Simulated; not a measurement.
# Minibands of GaN/AlN superlattices, part 3 of 7

Aim: gap, minibands and decay constants of GaN/AlN superlattices of several periods. The crystals are GaN zinc blende(001) and AlN zinc blende(001), on a common net of side 3.217 Å (+0.0 % and +3.4 % against typed lattice constants near PBE's). Layer spacings come from each crystal relaxed along the normal on that net, and the joins take bond lengths estimated from both crystals. The stacks are then relaxed. The first steps treat the bulk crystals alone.

PBE DFT, plane waves, PAW files (the session's first sound run).

So far, gap on path (eV): step 3 (the bulk crystal and its band edges, strain 0, crystal GaN zinc blende(001)) 1.54; step 5 (band edges, strain 0.0341, crystal AlN zinc blende(001)) 2.96; step 7 (band edges of the superlattice, atomic layers of each crystal 2×2, k-mesh 8×8×6) 2.57.

## Step 8: Minibands and complex bands along the stacking, atomic layers of each crystal 2×2, k-mesh 8×8×6

This step: PBE DFT, plane waves, PAW files; complex bands by layer matching along the plane's normal.

The whole cell is now the period, so open channels are minibands and Im kz is the decay through the stack.

The input, input.yaml:

```yaml
crystal:
  lattice:
    - [3.2173358544, 0.0, 0.0]
    - [0.0, 3.2173358544, 0.0]
    - [0.0, 0.0, 4.391469781]
  atoms:
    - { symbol: "N", position: [0.5, 0.0, -0.0068445339] }
    - { symbol: Ga, position: [0.5, 0.5, 0.2554659223] }
    - { symbol: "N", position: [0.0, 0.5, 0.5177354434] }
    - { symbol: Al, position: [0.0, 0.0, 0.7553795108] }
kpoints:
  mp_grid: { grid: [8, 8, 6] }
scf:
  occupations: { method: fixed }
  max_iter: 120
hamiltonian:
  xc: pbe
output:
  eigenvalues: true
  transmission:
    leads: [[0, 0]]
    kpoints: [[0.0, 0.0], [0.5, 0.0]]
    e_range: [-1.5, 4.07]
    de: 0.08
```

Launch:

```
dft run input.yaml --threads 8 --pin off --max-ram 20480MiB --backend cpu --events-out ev --progress --plain --runs-dir out
```

Numbers of over 12 decimals in the logs are rounded to 6 here.

The program printed:

```text
[...]
Crystal: 4 atoms, lattice volume = 45.457 Å³
Basis set: ecut = 420 eV, 887 PW (Γ)
Bands: 17, of which v1, the nominal top of the filled ones, is band 13 counted from 1 (12 counted from 0)
Symmetry: 4 space group operations
[...]
k-points: 100 of 384 (time reversal used)
[...]
SCF iter   1: F=—  HF=-5092.093034 eV  |F-HF|=—  |Δ(HF+E_count)|=         —  Δρ=9.87e-4  dr2=3.12e-4  ethr=1.77e-3  ⟨swp⟩=4.8  Hψ=7258  notcnv=0  defer=135
[...]
SCF iter   6: F=-5092.093600 eV  HF=-5092.093600 eV  |F-HF|=6.39e-9  |Δ(HF+E_count)|=   2.94e-7  Δρ=9.43e-6  dr2=2.50e-8  ethr=3.18e-10  ⟨swp⟩=3.4  Hψ=7824  notcnv=0
SCF 1 converged in 6 iterations: F = -5092.093600 eV  dr2 = 2.50e-8
[...]
transmission: 6 of 12 steps passed
transmission: 12 of 12 steps passed
SCF converged after 6 iterations
Free energy (F): -5092.093600 eV
[...]
Internal energy: -5092.093600 eV  (E = F + TS)
E sigma→0 (E₀):  -5092.093600 eV
Fermi energy:    7.858745 eV
[...]
--- Band table (eV; the first three rows and the last of 100) ---
  k-point 0: bands = [... 9 lower, 5.5191, 7.7594, 7.8587, 7.8587, 10.4318, 11.3740, 14.9720, 18.8809]
  k-point 1: bands = [... 9 lower, 5.6431, 7.1517, 7.6776, 7.6776, 11.0566, 11.7956, 15.1218, 18.3325]
  k-point 2: bands = [... 9 lower, 5.9839, 6.1192, 7.2252, 7.2258, 12.2253, 12.6981, 15.4451, 17.1775]
  k-point 99: bands = [... 9 lower, 4.1299, 4.7731, 4.8313, 4.8315, 14.1875, 14.1901, 16.3049, 18.4432]
--- Transmission ---
  basis      : 89 plane waves across, 6 finite elements along
  points     : 2, as listed
  energies   : 70 from -1.500000 to 4.020000 eV about the Fermi level, 0.080000 eV apart; the leads are filled to 1.286542 eV, and channels, transmission and decay are at 1.300000 eV
  crystal 0  : N2Ga1Al1, at the sites [0, 0], period 4.3915 Å: whole cells are its period
    offset         : up to 0.0000 Å between an atom of the period and one for which it stands
    channels       : 0.000000e0 a spin
    conductance    : none, the energies end too early or step too widely for 300 K: set another output.transmission.e_range or a lower de, or, where they end at an eighth of basis.ecutwfc, a higher one
    slowest decay  : 0.2167 /Å at (0.0000, 0.0000)
```

Run time: 1.7 s. Hardware: 8 threads of Arm Neoverse V2, shared host; peak memory 0.45 GiB.

This step gave:

- decay constant at the filling level, zone centre: 0.2167 Å⁻¹
- decay constant at the filling level, slowest listed point: 0.2167 Å⁻¹

Lower lead, k parallel (0, 0); values up to 1.5 1/Å, a degenerate pair printed once or twice; energies at which all values exceed this have no row. The Im kz of the slowest decaying states by energy, zero at the highest filled level on the SCF mesh:

| energy (eV) | decay 1 (Å⁻¹) | decay 2 (Å⁻¹) | decay 3 (Å⁻¹) | decay 4 (Å⁻¹) |
| --- | --- | --- | --- | --- |
| -1.50 | 0.0610 | 0.0633 | 0.775 | - |
| -1.26 | 0.106 | 0.107 | 0.754 | - |
| -1.02 | 0.0121 | 0.0181 | 0.734 | - |
| -0.86 | 0.720 | - | - | - |
| -0.62 | 0.700 | - | - | - |
| -0.38 | 0.679 | - | - | - |
| -0.14 | 0.657 | 1.49 | - | - |
| 0.02 | 0.0792 | 0.0794 | 0.0916 | 0.643 |
| 0.26 | 0.150 | 0.271 | 0.271 | 0.620 |
| 0.50 | 0.182 | 0.366 | 0.366 | 0.597 |
| 0.74 | 0.202 | 0.434 | 0.434 | 0.573 |
| 0.90 | 0.210 | 0.471 | 0.472 | 0.556 |
| 1.14 | 0.217 | 0.518 | 0.518 | 0.530 |
| 1.38 | 0.216 | 0.503 | 0.558 | 0.558 |
| 1.62 | 0.208 | 0.474 | 0.591 | 0.591 |
| 1.78 | 0.199 | 0.454 | 0.611 | 0.611 |
| 2.02 | 0.176 | 0.422 | 0.637 | 0.637 |
| 2.26 | 0.141 | 0.387 | 0.660 | 0.660 |
| 2.50 | 0.0715 | 0.348 | 0.681 | 0.681 |
| 2.66 | 0.320 | 0.693 | 0.693 | 1.16 |
| 2.90 | 0.273 | 0.709 | 0.709 | 1.13 |
| 3.14 | 0.214 | 0.724 | 0.724 | 1.10 |
| 3.38 | 0.130 | 0.737 | 0.737 | 1.07 |
| 3.54 | 0.744 | 0.744 | 1.04 | - |
| 3.78 | 0.754 | 0.755 | 1.01 | - |
| 4.02 | 0.763 | 0.763 | 0.973 | - |

Lower lead, k parallel (0, 0). Re kz of states that move upwards against energy, zero at the highest filled level on the SCF mesh:

| energy (eV) | channel 1 (Å⁻¹) | channel 2 (Å⁻¹) | channel 3 (Å⁻¹) |
| --- | --- | --- | --- |
| -1.50 | -0.420 | - | - |
| -1.34 | -0.384 | - | - |
| -1.18 | -0.347 | - | - |
| -1.02 | -0.311 | - | - |
| -0.94 | -0.630 | -0.629 | -0.293 |
| -0.78 | -0.545 | -0.545 | -0.256 |
| -0.62 | -0.471 | -0.470 | -0.217 |
| -0.46 | -0.395 | -0.394 | -0.175 |
| -0.30 | -0.311 | -0.311 | -0.126 |
| -0.14 | -0.208 | -0.208 | -0.0541 |
| 0.02 | - | - | - |
| 0.18 | - | - | - |
| 0.26 | - | - | - |
| 0.42 | - | - | - |
| 0.58 | - | - | - |
| 0.74 | - | - | - |
| 0.90 | - | - | - |
| 1.06 | - | - | - |
| 1.22 | - | - | - |
| 1.30 | - | - | - |
| 1.46 | - | - | - |
| 1.62 | - | - | - |
| 1.78 | - | - | - |
| 1.94 | - | - | - |
| 2.10 | - | - | - |
| 2.26 | - | - | - |
| 2.34 | - | - | - |
| 2.50 | - | - | - |
| 2.66 | 0.0807 | - | - |
| 2.82 | 0.140 | - | - |
| 2.98 | 0.185 | - | - |
| 3.14 | 0.225 | - | - |
| 3.30 | 0.262 | - | - |
| 3.46 | 0.296 | - | - |
| 3.54 | 0.0566 | 0.313 | - |
| 3.70 | 0.155 | 0.346 | - |
| 3.86 | 0.214 | 0.378 | - |
| 4.02 | 0.263 | 0.409 | - |

Lower lead, k parallel (0.5, 0); values up to 1.5 1/Å, a degenerate pair printed once or twice; energies at which all values exceed this have no row. The Im kz of the slowest decaying states by energy, zero at the highest filled level on the SCF mesh:

| energy (eV) | decay 1 (Å⁻¹) | decay 2 (Å⁻¹) | decay 3 (Å⁻¹) | decay 4 (Å⁻¹) |
| --- | --- | --- | --- | --- |
| -1.5000 | 0.78 | 0.995 | 1.34 | - |
| -1.2600 | 0.691 | 0.809 | 1.32 | - |
| -1.0200 | 0.109 | 0.560 | 1.29 | - |
| -0.7800 | 0.274 | 0.800 | 1.27 | - |
| -0.4600 | 0.184 | 0.398 | 0.959 | 1.24 |
| -0.2200 | 0.139 | 0.254 | 0.567 | 1.02 |
| 0.0200 | 0.203 | 0.305 | 0.652 | 1.06 |
| 0.2600 | 0.247 | 0.345 | 0.707 | 1.09 |
| 0.5000 | 0.280 | 0.379 | 0.746 | 1.10 |
| 0.7400 | 0.307 | 0.407 | 0.774 | 1.11 |
| 0.9800 | 0.328 | 0.431 | 0.795 | 1.08 |
| 1.2200 | 0.344 | 0.451 | 0.811 | 1.06 |
| 1.4600 | 0.357 | 0.468 | 0.823 | 1.03 |
| 1.7800 | 0.369 | 0.486 | 0.834 | 0.996 |
| 2.0200 | 0.374 | 0.497 | 0.839 | 0.969 |
| 2.2600 | 0.377 | 0.505 | 0.842 | 0.942 |
| 2.5000 | 0.376 | 0.510 | 0.843 | 0.914 |
| 2.7400 | 0.372 | 0.513 | 0.843 | 0.887 |
| 2.9800 | 0.365 | 0.514 | 0.841 | 0.859 |
| 3.2200 | 0.355 | 0.512 | 0.831 | 0.837 |
| 3.4600 | 0.341 | 0.508 | 0.803 | 0.833 |
| 3.7800 | 0.315 | 0.498 | 0.764 | 0.825 |
| 4.0200 | 0.288 | 0.487 | 0.735 | 0.817 |

At the listed wavevectors the last open channel is at -0.06 eV and the next at +2.58 eV on the grid. At +1.30 eV, the grid energy nearest the filling level (the middle of the gap on the SCF mesh), the slowest state at the listed wavevectors decays with κ = 0.217 Å⁻¹, its amplitude falling by e over 4.6 Å.

## Step 9: Relaxation, stack GaN 4 / AlN 4, atomic layers of each crystal 4×4

This step: PBE DFT, plane waves, PAW files.

System of this step: GaN (4) / AlN (4). The cell holds 8 atoms: 4 N, 2 Ga and 2 Al. Cell: a = 3.217 Å, b = 3.217 Å, c = 8.782 Å, α = 90.0°, β = 90.0°, γ = 90.0°. Regions: 0: GaN, 4 atoms (2 N and 2 Ga); 1: AlN, 4 atoms (2 N and 2 Al). The structure's axis is c.

The stack is relaxed at a fixed cell, since the spacings at the joins were only estimated. The total length stays as laid.

The input, input.yaml:

```yaml
crystal:
  lattice:
    - [3.2173358544, 0.0, 0.0]
    - [0.0, 3.2173358544, 0.0]
    - [0.0, 0.0, 8.7820389469]
  atoms:
    - { symbol: "N", position: [0.5, 0.0, 0.0] }
    - { symbol: Ga, position: [0.5, 0.5, 0.1294375915] }
    - { symbol: "N", position: [0.0, 0.5, 0.258875183] }
    - { symbol: Ga, position: [0.0, 0.0, 0.3883127745] }
    - { symbol: "N", position: [0.5, 0.0, 0.5143611019] }
    - { symbol: Al, position: [0.5, 0.5, 0.6348978724] }
    - { symbol: "N", position: [0.0, 0.5, 0.7554346429] }
    - { symbol: Al, position: [0.0, 0.0, 0.8759714135] }
kpoints:
  mp_grid: { grid: [8, 8, 4] }
scf:
  occupations: { method: fixed }
  max_iter: 120
hamiltonian:
  xc: pbe
output:
  eigenvalues: false
  forces: true
relax:
  f_tol: 0.02
  max_steps: 40
```

The program printed:

```text
[...]
Crystal: 8 atoms, lattice volume = 90.905 Å³
Basis set: ecut = 420 eV, 1781 PW (Γ), exchange–correlation on 48×48×120 points (8 copies of the dense FFT grid, shifted against one another)
Bands: 34, of which v1, the nominal top of the filled ones, is band 26 counted from 1 (25 counted from 0)
Symmetry: 4 space group operations
[...]
k-points: 75 of 256 (time reversal used)
[...]
SCF iter   1: F=—  HF=-10184.153454 eV  |F-HF|=—  |Δ(HF+E_count)|=         —  Δρ=1.36e-3  dr2=6.44e-3  ethr=1.77e-3  ⟨swp⟩=4.7  Hψ=9124  notcnv=0  defer=430
[...]
SCF iter   6: F=-10184.152784 eV  HF=-10184.152784 eV  |F-HF|=8.32e-8  |Δ(HF+E_count)|=   4.00e-7  Δρ=1.32e-5  dr2=9.37e-8  ethr=7.65e-9  ⟨swp⟩=2.0  Hψ=8269  notcnv=0
SCF 1 converged in 6 iterations: F = -10184.152784 eV  dr2 = 9.37e-8
[...]
relax step   1: F+E_penalty+E_count = -10184.15278412 eV  Δ(F+E_penalty+E_count) = +0.000e0 eV  max|allowed force component| = 6.027e-1 eV/Å  Δτ_max = 0.0000 Å  (6 SCF iters, dr2 threshold 1.00e-5 eV, accepted)
[...]
SCF iter   5: F=-10184.171442 eV  HF=-10184.171445 eV  |F-HF|=2.94e-6  |Δ(HF+E_count)|=   1.12e-6  Δρ=5.32e-5  dr2=2.26e-6  ethr=2.32e-8  ⟨swp⟩=4.0  Hψ=7739  notcnv=0
SCF 2 converged in 5 iterations: F = -10184.171442 eV  dr2 = 2.26e-6
relax step   2: F+E_penalty+E_count = -10184.17144244 eV  Δ(F+E_penalty+E_count) = -1.866e-2 eV  max|allowed force component| = 2.731e-1 eV/Å  Δτ_max = 0.0165 Å  (5 SCF iters, dr2 threshold 2.27e-5 eV, accepted)
SCF iter   1: F=—  HF=-10184.176041 eV  |F-HF|=—  |Δ(HF+E_count)|=         —  Δρ=1.51e-3  dr2=2.96e-3  ethr=4.91e-5  ⟨swp⟩=3.4  Hψ=5788  notcnv=0  defer=150
[...]
SCF iter   4: F=-10184.175426 eV  HF=-10184.175427 eV  |F-HF|=1.05e-6  |Δ(HF+E_count)|=   7.66e-6  Δρ=6.20e-5  dr2=4.05e-6  ethr=8.97e-9  ⟨swp⟩=3.0  Hψ=9625  notcnv=0
SCF 3 converged in 4 iterations: F = -10184.175426 eV  dr2 = 4.05e-6
relax step   3: F+E_penalty+E_count = -10184.17542589 eV  Δ(F+E_penalty+E_count) = -3.983e-3 eV  max|allowed force component| = 4.793e-3 eV/Å  Δτ_max = 0.0132 Å  (4 SCF iters, dr2 threshold 4.66e-6 eV, accepted)
[...]
SCF iter   4: F=-10184.175427 eV  HF=-10184.175427 eV  |F-HF|=4.44e-9  |Δ(HF+E_count)|=   1.00e-7  Δρ=3.93e-6  dr2=1.13e-8  ethr=1.92e-10  ⟨swp⟩=4.1  Hψ=8406  notcnv=0
SCF 4 converged in 4 iterations: F = -10184.175427 eV  dr2 = 1.13e-8
relax step   4: F+E_penalty+E_count = -10184.17542705 eV  Δ(F+E_penalty+E_count) = -1.164e-6 eV  max|allowed force component| = 4.374e-3 eV/Å  Δτ_max = 0.0000 Å  (4 SCF iters, accepted)
SCF converged after 4 iterations
Free energy (F): -10184.175427 eV
[...]
Internal energy: -10184.175427 eV  (E = F + TS)
E sigma→0 (E₀):  -10184.175427 eV
Fermi energy:    7.950298 eV
[...]
--- Forces (eV/Å), atoms counted from 1 ---
  atom   1  N      0.00000000     0.00000000    -0.00372985
  atom   2  Ga     0.00000000     0.00000000     0.00352730
  atom   3  N      0.00000000     0.00000000    -0.00048900
  atom   4  Ga     0.00000000     0.00000000    -0.00439715
  atom   5  N      0.00000000     0.00000000     0.00346469
  atom   6  Al     0.00000000     0.00000000     0.00302643
  atom   7  N      0.00000000     0.00000000     0.00042894
  atom   8  Al     0.00000000     0.00000000    -0.00201410
  max |Σ_I F_I| component: 1.83e-4 eV/Å
--- Relaxed structure (4 steps of the walk, 4 accepted, 0 SCFs on fresh bases) ---
  F+E_penalty+E_count = -10184.17542705 eV   max|allowed force component| = 4.374e-3 eV/Å
  atoms:
    - { symbol: N, position: [0.5, 0.0, -0.00332582] }
    - { symbol: Ga, position: [0.5, 0.5, 0.127430] }
    - { symbol: N, position: [0.0, 0.5, 0.257169] }
    - { symbol: Ga, position: [0.0, 0.0, 0.386903] }
    - { symbol: N, position: [0.5, 0.0, 0.517650] }
    - { symbol: Al, position: [0.5, 0.5, 0.636768] }
    - { symbol: N, position: [0.0, 0.5, 0.757154] }
    - { symbol: Al, position: [0.0, 0.0, 0.877543] }
[...]
```

Wall time 5.4 s (8 threads); peak memory 0.52 GiB; 40 s of CPU time.

The steps of the relaxation:

| step | energy less that of the first step (eV) | largest force component (eV/Å) |
| --- | --- | --- |
| 1 | 0.0000 | 0.6027 |
| 2 | -0.0187 | 0.2731 |
| 3 | -0.0226 | 0.0048 |
| 4 | -0.0226 | 0.0044 |

The run keeps the 4 symmetry operations that it works with, so distortions that break them were not tested.

The atoms that moved most (Å):

| atom | dx | dy | dz | length |
| --- | --- | --- | --- | --- |
| N1 | 0.000 | 0.000 | -0.029 | 0.029 |
| N5 | 0.000 | 0.000 | 0.029 | 0.029 |
| Ga2 | 0.000 | 0.000 | -0.018 | 0.018 |
| Al6 | 0.000 | 0.000 | 0.016 | 0.016 |
| N7 | 0.000 | 0.000 | 0.015 | 0.015 |
| N3 | 0.000 | 0.000 | -0.015 | 0.015 |
| Al8 | 0.000 | 0.000 | 0.014 | 0.014 |
| Ga4 | 0.000 | 0.000 | -0.012 | 0.012 |

Final coordinates:

```cif
data_structure
_symmetry_space_group_name_H-M 'P 1'
_symmetry_Int_Tables_number 1
_cell_length_a 3.2173
_cell_length_b 3.2173
_cell_length_c 8.7820
_cell_angle_alpha 90.000
_cell_angle_beta 90.000
_cell_angle_gamma 90.000
_cell_volume 90.91
loop_
_atom_site_label
_atom_site_type_symbol
_atom_site_fract_x
_atom_site_fract_y
_atom_site_fract_z
_atom_site_occupancy
N1 N 0.50000 0.00000 0.99667 1
Ga2 Ga 0.50000 0.50000 0.12743 1
N3 N 0.00000 0.50000 0.25717 1
Ga4 Ga 0.00000 0.00000 0.38690 1
N5 N 0.50000 0.00000 0.51765 1
Al6 Al 0.50000 0.50000 0.63677 1
N7 N 0.00000 0.50000 0.75715 1
Al8 Al 0.00000 0.00000 0.87754 1
```

Numbers from this step:

| Item | Value |
| --- | --- |
| free energy | -10184.1754 eV |
| Fermi energy | 7.950 eV |

The largest force component on a free atom ends at 0.0044 eV/Å.

## Step 10: Band edges of the superlattice, atomic layers of each crystal 4×4, k-mesh 8×8×4

Another period, with its own band edges.

The input, input.yaml:

```yaml
crystal:
  lattice:
    - [3.2173358544, 0.0, 0.0]
    - [0.0, 3.2173358544, 0.0]
    - [0.0, 0.0, 8.7820389469]
  atoms:
    - { symbol: "N", position: [0.5, 0.0, -0.00332582] }
    - { symbol: Ga, position: [0.5, 0.5, 0.1274300291] }
    - { symbol: "N", position: [0.0, 0.5, 0.2571691877] }
    - { symbol: Ga, position: [0.0, 0.0, 0.3869027378] }
    - { symbol: "N", position: [0.5, 0.0, 0.5176498031] }
    - { symbol: Al, position: [0.5, 0.5, 0.6367675433] }
    - { symbol: "N", position: [0.0, 0.5, 0.7571536022] }
    - { symbol: Al, position: [0.0, 0.0, 0.8775434964] }
kpoints:
  mp_grid: { grid: [8, 8, 4] }
  band_path: { path: [VBM, CBM], npoints: 24 }
scf:
  occupations: { method: fixed }
  max_iter: 120
hamiltonian:
  xc: pbe
output:
  eigenvalues: true
  write_potential: true
  write_density: true
  volumetric_format: npy
```

The program printed:

```text
Warning: the atoms were moved onto the symmetric positions of the space group found under crystal.symmetry.tolerance 1.0e-5 (fractional; no operation is sought that the atoms, as they stand in a round, miss by more than twice it, and no atom is moved by as much as it), and the run uses the moved positions. Before a round's move an operation carried an atom to 1.38e-4 Å from where it should land, the largest such dist [...]
[...]
Crystal: 8 atoms, lattice volume = 90.905 Å³
Basis set: ecut = 420 eV, 1781 PW (Γ)
Bands: 34, of which v1, the nominal top of the filled ones, is band 26 counted from 1 (25 counted from 0)
Symmetry: 8 space group operations
[...]
k-points: 45 of 256 (time reversal used)
[...]
SCF iter   1: F=—  HF=-10184.175854 eV  |F-HF|=—  |Δ(HF+E_count)|=         —  Δρ=1.32e-3  dr2=5.31e-3  ethr=1.77e-3  ⟨swp⟩=4.7  Hψ=5488  notcnv=0  defer=259
[...]
SCF iter   6: F=-10184.175408 eV  HF=-10184.175408 eV  |F-HF|=8.27e-8  |Δ(HF+E_count)|=   6.64e-8  Δρ=1.28e-5  dr2=8.60e-8  ethr=1.92e-10  ⟨swp⟩=9.3  Hψ=6651  notcnv=0
SCF 1 converged in 6 iterations: F = -10184.175408 eV  dr2 = 8.60e-8
[...]
SCF converged after 6 iterations
Free energy (F): -10184.175408 eV
[...]
Internal energy: -10184.175408 eV  (E = F + TS)
E sigma→0 (E₀):  -10184.175408 eV
Fermi energy:    7.950361 eV
[...]
--- Band table (eV; the first three rows and the last of 45) ---
  k-point 0: bands = [... 22 lower, 6.6009, 7.9105, 7.9105, 7.9504, 10.4042, 11.2045, 13.1063, 13.1633, ... 4 higher]
  k-point 1: bands = [... 22 lower, 6.9719, 7.5157, 7.8243, 7.8243, 10.8675, 11.3961, 12.7242, 12.8201, ... 4 higher]
  k-point 2: bands = [... 22 lower, 7.2146, 7.2146, 7.6947, 7.6947, 11.4833, 11.7884, 12.1857, 12.2723, ... 4 higher]
  k-point 44: bands = [... 22 lower, 5.3034, 5.3899, 5.3899, 5.4986, 12.2746, 12.5143, 12.6246, 12.8666, ... 4 higher]
```

The job ended after 5 s (8 threads; peak memory 0.47 GiB).

This step gave:

| Item | Value |
| --- | --- |
| gap on the k-mesh | 2.454 eV |
| gap on path | 2.454 eV, by band count; negative where bands overlap |

Levels at VBM (eV): -5.29, -3.20, -3.05, -2.44, -2.44, -1.44, -1.44, -1.35, -1.35, -0.04, -0.04, 0.00, 2.45, 3.25, 5.16, 5.21, 6.77.

The searched edges give 2.45 eV, as on the mesh.

For the gap on path, step 7 gave 2.57 eV; this run, with 8 atoms and atomic layers of each crystal 4×4, gives 2.45 eV.

(Part 3 of 7 ends here.)

[Logs are printed without paths, hosts, clocks, repeated set-up lines and the standing remarks that a program may print on its own settings, such as how far it seeks lower states.]

[Hosts, paths, dates, database ids (printed as entryN), source tags and the programs' standing remarks are cut or masked in the printed files.]
